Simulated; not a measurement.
Records of electronic-structure calculations.

```xyz
5
Lattice="4.579 0.000 0.000 0.000 4.579 0.000 0.000 0.000 4.579" Properties=species:S:1:pos:R:3 pbc="T T T" subject="VInS3 (model cell, started as cubic perovskite with V in the octahedra): the cell at rest" method="DFT PBEsol, scalar-relativistic, plane waves, PAW; PAW set soft_1" program="unnamed code" settings_of_one_run="cutoff 420 eV, 8×8×8 k-mesh, Methfessel-Paxton occupations, smearing width 0.2 eV, PAW set soft 1" cost="3 runs, 15 s in all on 4 threads of Arm Neoverse V1, shared host (the runs of this entry)" notes="The structure was built from a prototype and need not be the compound’s stable phase. This run has no spin polarisation, although V can carry a moment. The runs are without spin polarisation, although V often carries a moment. The PAW files were made for PBE and serve the other functionals too. The starting cell was built on a prototype and not taken from a measurement, so the phase need not exist." space_group_after_relaxation_within_0p01_a="Pm-3m" lattice_constant_a="4.579 Å" lattice_constant_b="4.579 Å" lattice_constant_c="4.579 Å" volume_per_atom="19.2 Å³"
In    0.000    0.000    0.000
V     2.290    2.290    2.290
S     2.290    2.290    0.000
S     2.290    0.000    2.290
S     0.000    2.290    2.290
```

[Logs are printed without paths, hosts, clocks, repeated set-up lines and the standing remarks that a program may print on its own settings, such as how far it seeks lower states.]

[Hosts, paths, dates, database ids (printed as entryN), source tags and the programs' standing remarks are cut or masked in the printed files.]
